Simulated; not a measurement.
### K(110) slab, 5 layers: the cell at rest

The cell holds 5 atoms: 5 K. Its edges and angles: a = 4.507 Å, b = 4.507 Å, c = 53.498 Å, α = 90.0°, β = 90.0°, γ = 66.9°. Vacuum lies along c.

```xyz
5
Lattice="2.4828 3.7612 0.0000 -2.4828 3.7612 0.0000 0.0000 0.0000 53.4984" Properties=species:S:1:pos:R:3
K     0.0000    0.0000    6.4381
K     0.0000    3.7612   10.1576
K     0.0000    0.0000   13.9246
K     0.0000    3.7612   17.6917
K     0.0000    0.0000   21.4111
```

| Property | Result |
| --- | --- |
| method | DFT PBEsol, scalar-relativistic, plane waves, PAW |
| program | unnamed code |
| settings of one run | cutoff 420 eV, 8×8×1 k-mesh, Methfessel-Paxton occupations, smearing width 0.15 eV |
| cost | 3 runs, 88 s in all on 8 threads of Arm Neoverse V2, shared host (the runs of this entry) |
| notes | Values taken over the cell’s volume include its vacuum. The starting cell was built on a prototype and not taken from a measurement. |
| space group after relaxation (within 0.01 Å) | Cmmm |
| lattice constant a | 4.507 Å |
| lattice constant b | 4.507 Å |
| area per atom | 3.73 Å² |

The largest force component left is 0.019 meV/Å, within the tolerances set. The relaxation keeps the symmetry of its start, so it says nothing on stability against lower symmetry.

[Logs are printed without paths, hosts, clocks, repeated set-up lines and the standing remarks that a program may print on its own settings, such as how far it seeks lower states.]

[Hosts, paths, dates, database ids (printed as entryN), source tags and the programs' standing remarks are cut or masked in the printed files.]
